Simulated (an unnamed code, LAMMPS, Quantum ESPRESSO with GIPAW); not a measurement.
# P6Ca3O18: from melt to NMR spectrum, part 2 of 3

LAMMPS, the unnamed code and Quantum ESPRESSO with GIPAW; PBEsol.

So far: A classical quench; Relaxation by DFT.

**3. Electric field gradients**

Nuclei with spin above ½ feel the field gradient, which sets the width and offset of their lines. It is a ground-state property, so one SCF run gives it.

This step: DFT, PBEsol, plane waves, default PAW files, scalar-relativistic, field gradients, on the relaxed atoms.

Contents of input.yaml:

```yaml
crystal:
  lattice:
    - [7.18096479, 0.0, 0.0]
    - [0.0, 7.18096479, 0.0]
    - [0.0, 0.0, 7.18096479]
  atoms:
    - { symbol: P, position: [0.57262168, 0.41232618, 0.64881077] }
    - { symbol: P, position: [0.63343664, 0.87925756, 0.12916618] }
[... 19 atom lines left out ...]
    - { symbol: O, position: [0.85783749, 0.36924957, 0.12499969] }
    - { symbol: O, position: [0.66601448, 0.74361119, 0.33321156] }
    - { symbol: O, position: [1.05901052, 0.39179137, 0.84322913] }
    - { symbol: O, position: [0.08339194, 0.20422585, 0.54760035] }
    - { symbol: O, position: [0.7720454, 0.30790649, 0.65384964] }
    - { symbol: O, position: [0.5685792, 0.06824622, 0.19498975] }
  symmetry: { detect: false }
kpoints:
  mp_grid: { grid: [2, 2, 2] }
scf:
  occupations: { method: fixed }
hamiltonian:
  xc: pbesol
  pseudopotentials: { kind: paw, frozen_core: stored }
output:
  forces: true
  stress: true
  efg: { quadrupole_moments_barn: { Ca: -0.0408, O: -0.02558 } }
```

The run is started by

```bash
$ dft run input.yaml --threads 2 --pin off --max-ram 5120MiB --backend cpu --events-out ev --progress --plain --runs-dir out
```

Output:

```text
[... set-up, SCF cycles and energies left out ...]
--- PAW observables at the nuclei: V_zz in 10²¹ V/m², potentials from the cell's mean, atoms counted from 1 ---
  atom   1  P  V_zz =    -8.618958   η = 0.4984   by run symmetry: not_imposed
            electrostatic potential = -1487.231512 V   contact ρ = none
  atom   2  P  V_zz =   +10.212410   η = 0.2068   by run symmetry: not_imposed
            electrostatic potential = -1488.471230 V   contact ρ = none
  atom   3  P  V_zz =    -5.912321   η = 0.4889   by run symmetry: not_imposed
            electrostatic potential = -1486.766549 V   contact ρ = none
  atom   4  P  V_zz =    +9.466226   η = 0.2398   by run symmetry: not_imposed
            electrostatic potential = -1488.356151 V   contact ρ = none
  atom   5  P  V_zz =    -6.013641   η = 0.2925   by run symmetry: not_imposed
            electrostatic potential = -1486.870171 V   contact ρ = none
  atom   6  P  V_zz =    -8.099198   η = 0.5796   by run symmetry: not_imposed
            electrostatic potential = -1487.266496 V   contact ρ = none
  atom   7  Ca V_zz =    -4.509939   η = 0.2666   by run symmetry: not_imposed   C_q = +4.4492 MHz
            electrostatic potential = -2212.740670 V   contact ρ = none
  atom   8  Ca V_zz =    -3.038490   η = 0.9881   by run symmetry: not_imposed   C_q = +2.9976 MHz
            electrostatic potential = -2211.973276 V   contact ρ = none
  atom   9  Ca V_zz =    +3.008897   η = 0.4364   by run symmetry: not_imposed   C_q = -2.9684 MHz
            electrostatic potential = -2212.346820 V   contact ρ = none
  atom  10  O  V_zz =   +14.335801   η = 0.2528   by run symmetry: not_imposed   C_q = -8.8670 MHz
            electrostatic potential = -617.161872 V   contact ρ = none
  atom  11  O  V_zz =    +9.094762   η = 0.1866   by run symmetry: not_imposed   C_q = -5.6253 MHz
            electrostatic potential = -618.850461 V   contact ρ = none
  atom  12  O  V_zz =    +9.589912   η = 0.4081   by run symmetry: not_imposed   C_q = -5.9316 MHz
            electrostatic potential = -619.618837 V   contact ρ = none
  atom  13  O  V_zz =   +13.704775   η = 0.4459   by run symmetry: not_imposed   C_q = -8.4767 MHz
            electrostatic potential = -617.373802 V   contact ρ = none
  atom  14  O  V_zz =    +8.284997   η = 0.0840   by run symmetry: not_imposed   C_q = -5.1245 MHz
            electrostatic potential = -619.222188 V   contact ρ = none
  atom  15  O  V_zz =    +8.371938   η = 0.1727   by run symmetry: not_imposed   C_q = -5.1782 MHz
            electrostatic potential = -619.455343 V   contact ρ = none
  atom  16  O  V_zz =    +9.051114   η = 0.1948   by run symmetry: not_imposed   C_q = -5.5983 MHz
            electrostatic potential = -618.913138 V   contact ρ = none
  atom  17  O  V_zz =    +8.219308   η = 0.2756   by run symmetry: not_imposed   C_q = -5.0838 MHz
            electrostatic potential = -619.648888 V   contact ρ = none
  atom  18  O  V_zz =    +8.036307   η = 0.1063   by run symmetry: not_imposed   C_q = -4.9706 MHz
            electrostatic potential = -619.367680 V   contact ρ = none
  atom  19  O  V_zz =    +8.697734   η = 0.2418   by run symmetry: not_imposed   C_q = -5.3797 MHz
            electrostatic potential = -619.888384 V   contact ρ = none
  atom  20  O  V_zz =    +8.445321   η = 0.2300   by run symmetry: not_imposed   C_q = -5.2236 MHz
            electrostatic potential = -619.798867 V   contact ρ = none
  atom  21  O  V_zz =   +14.527406   η = 0.2314   by run symmetry: not_imposed   C_q = -8.9855 MHz
            electrostatic potential = -617.213370 V   contact ρ = none
  atom  22  O  V_zz =    +9.087755   η = 0.1540   by run symmetry: not_imposed   C_q = -5.6210 MHz
            electrostatic potential = -620.017642 V   contact ρ = none
  atom  23  O  V_zz =   +11.777280   η = 0.6060   by run symmetry: not_imposed   C_q = -7.2845 MHz
            electrostatic potential = -617.718548 V   contact ρ = none
  atom  24  O  V_zz =   +14.409560   η = 0.2352   by run symmetry: not_imposed   C_q = -8.9126 MHz
            electrostatic potential = -617.840331 V   contact ρ = none
  atom  25  O  V_zz =    +8.261288   η = 0.1780   by run symmetry: not_imposed   C_q = -5.1098 MHz
            electrostatic potential = -619.270249 V   contact ρ = none
  atom  26  O  V_zz =   +14.355529   η = 0.3189   by run symmetry: not_imposed   C_q = -8.8792 MHz
            electrostatic potential = -617.330828 V   contact ρ = none
  atom  27  O  V_zz =    +9.011868   η = 0.3019   by run symmetry: not_imposed   C_q = -5.5740 MHz
            electrostatic potential = -619.635151 V   contact ρ = none
```

The job ended after 11 s (2 threads of Intel Xeon at 2.30GHz, shared host; peak memory 0.85 GiB; 17 s of CPU time).

The largest coupling is 9.0 MHz, on O21 (bridging P-O-P).

**4. Ground state in pw.x**

gipaw.x reads the ground state of pw.x, so the SCF is repeated there with files that carry the core reconstruction and a tight threshold. One k-point at (¼, ¼, ¼) stands for the zone, which converges faster than Γ at the same cost.

A patched development version of Quantum ESPRESSO. The PAW files were made with ld1.x from the pslibrary 1.0.0 recipes, with GIPAW reconstruction switched on.

Contents of scf.in:

```
&control
  calculation = 'scf'
  prefix = 'x'
  outdir = './tmp/'
  pseudo_dir = './'
/
&system
  ibrav = 0
  nat = 27
  ntyp = 3
  ecutwfc = 50
  ecutrho = 330
  nbnd = 84
  nosym = .true.
/
&electrons
  conv_thr = 1.0d-09
  mixing_beta = 0.7
  electron_maxstep = 100
/
ATOMIC_SPECIES
  P 30.974 P.pbesol-n-kjpaw_psl.1.0.0-gipaw.UPF
  Ca 40.078 Ca.pbesol-spn-kjpaw_psl.1.0.0-gipaw.UPF
  O 15.999 O.pbesol-n-kjpaw_psl.1.0.0-gipaw.UPF
CELL_PARAMETERS angstrom
  7.18096479 0.00000000 0.00000000
  0.00000000 7.18096479 -0.00000000
  0.00000000 -0.00000000 7.18096479
ATOMIC_POSITIONS crystal
  P 0.57262168 0.41232618 0.64881077
  P 0.63343664 0.87925756 0.12916618
  P 0.98538548 0.35392096 0.64732434
  P 0.05925121 0.34108242 0.07567552
  P 0.66321242 0.80946728 0.53995784
  P 0.06406248 0.75528413 0.56484530
  Ca 0.32160950 0.10167874 0.39053740
  Ca 0.54789048 0.44742650 0.12909519
  Ca 0.13762663 0.80825125 0.04764106
  O -0.00681129 0.54429324 0.53348461
  O 0.48563477 0.37575282 0.46183036
  O 0.14096665 0.14680725 0.10332650
  O 0.86861396 0.86563714 0.59398254
  O 0.53045452 0.95894127 0.58560167
  O 0.47503318 0.36567121 0.82423336
  O 0.14901562 0.82211126 0.38644300
  O 0.47776588 0.75884509 0.04921273
  O 0.17163591 0.76691409 0.73988955
  O 0.82042502 0.86418930 0.03895218
  O 0.19701052 0.48977104 0.14048844
  O 0.63346173 0.62770760 0.66024035
  O 0.85783749 0.36924957 0.12499969
  O 0.66601448 0.74361119 0.33321156
  O 1.05901052 0.39179137 0.84322913
  O 0.08339194 0.20422585 0.54760035
  O 0.77204540 0.30790649 0.65384964
  O 0.56857920 0.06824622 0.19498975
K_POINTS crystal
  1
  0.25 0.25 0.25 1
```

The run is started by

```bash
$ mpirun -np 4 pw.x -in scf.in > scf.out
```

Output:

```text
WARNING: with nosym the typed k points are used as they stand, and they do not fill a uniform mesh. If they are an irreducible set, use K_POINTS automatic, or type the whole mesh

     bravais-lattice index     =            0
     lattice parameter (alat)  =      13.5701  a.u.
     unit-cell volume          =    2498.8777 (a.u.)^3
     number of atoms/cell      =           27
     number of atomic types    =            3
     number of electrons       =       168.00
     number of Kohn-Sham states=           84
     kinetic-energy cutoff     =      50.0000  Ry
     charge density cutoff     =     330.0000  Ry
     scf convergence threshold =      1.0E-09
     mixing beta               =       0.7000
     number of iterations used =            8  plain     mixing
     Exchange-correlation= SLA-PW-PSX-PSC
                           (   1   4  10   8   0   0   0)
[...]
P                 5.00    30.97400     P ( 1.00)
     Ca               10.00    40.07800     Ca( 1.00)
     O                 6.00    15.99900     O ( 1.00)

     No symmetry found
[...]
number of k points=     1
[...]
Dense  grid:   253119 G-vectors     FFT dimensions: (  80,  80,  80)

     Smooth grid:   119321 G-vectors     FFT dimensions: (  64,  64,  64)

     Check: negative core charge=   -0.000004

     Initial potential from superposition of free atoms

     starting charge     167.9852, renormalised to     168.0000
     Starting wfcs are  120 randomized atomic wfcs

     Self-consistent Calculation

     iteration #  1     ecut=    50.00 Ry     beta= 0.70
     Davidson diagonalization with overlap
     ethr =  1.00E-02,  avg # of iterations =  2.0

     total energy              =   -1457.52585634 Ry
     estimated scf accuracy    <       9.52280581 Ry

     iteration #  2     ecut=    50.00 Ry     beta= 0.70
     Davidson diagonalization with overlap
     ethr =  5.67E-03,  avg # of iterations =  8.0

     total energy              =   -1462.79263994 Ry
     estimated scf accuracy    <       9.22825589 Ry

     iteration #  3     ecut=    50.00 Ry     beta= 0.70
     Davidson diagonalization with overlap
     ethr =  5.49E-03,  avg # of iterations =  2.0

     total energy              =   -1462.45998273 Ry
     estimated scf accuracy    <       2.53364421 Ry

     iteration #  4     ecut=    50.00 Ry     beta= 0.70
     Davidson diagonalization with overlap
     ethr =  1.51E-03,  avg # of iterations =  6.0

     total energy              =   -1464.65643275 Ry
     estimated scf accuracy    <       0.93854621 Ry

     iteration #  5     ecut=    50.00 Ry     beta= 0.70
     Davidson diagonalization with overlap
     ethr =  5.59E-04,  avg # of iterations =  2.0

     total energy              =   -1464.36902629 Ry
     estimated scf accuracy    <       0.48919620 Ry

     iteration #  6     ecut=    50.00 Ry     beta= 0.70
     Davidson diagonalization with overlap
     ethr =  2.91E-04,  avg # of iterations =  9.0

     total energy              =   -1464.69136001 Ry
     estimated scf accuracy    <       3.88778667 Ry

[...]
total energy              =   -1464.67528557 Ry
[...]
iteration # 31     ecut=    50.00 Ry     beta= 0.70
     Davidson diagonalization with overlap
     ethr =  1.80E-12,  avg # of iterations = 10.0

     total energy              =   -1464.67528557 Ry
     estimated scf accuracy    <       0.00000001 Ry

     iteration # 32     ecut=    50.00 Ry     beta= 0.70
     Davidson diagonalization with overlap
     ethr =  1.80E-12,  avg # of iterations =  2.0

     total energy              =   -1464.67528557 Ry
     estimated scf accuracy    <          6.2E-09 Ry

     iteration # 33     ecut=    50.00 Ry     beta= 0.70
     Davidson diagonalization with overlap
     ethr =  1.80E-12,  avg # of iterations =  6.0

     End of self-consistent calculation
     [one-electron energies left out]

!    total energy              =   -1464.67528557 Ry
     total all-electron energy =    -10878.320788 Ry
     estimated scf accuracy    <          7.4E-10 Ry

     The total energy is the sum of the following terms:
     one-electron contribution =    -420.31476988 Ry
     hartree contribution      =     296.28209519 Ry
     xc contribution           =    -197.43648815 Ry
     ewald contribution        =    -558.03033025 Ry
     one-center paw contrib.   =    -585.17579248 Ry

     convergence has been achieved in  33 iterations
[...]
JOB DONE.
```

(Continued in part 3 of 3.)

[Banner, clock, file and message-heading lines were taken out of the pw.x and gipaw.x logs.]

[Logs are printed without paths, hosts, clocks, repeated set-up lines and the standing remarks that a program may print on its own settings, such as how far it seeks lower states.]

[Hosts, paths, dates, database ids (printed as entryN), source tags and the programs' standing remarks are cut or masked in the printed files.]

[Where a shifted k mesh is named, it is that of the shielding runs; field gradients and relaxations by the unnamed code can have run on the unshifted mesh.]

[This study's Quantum ESPRESSO runs used a patched development version (8.0dev).]
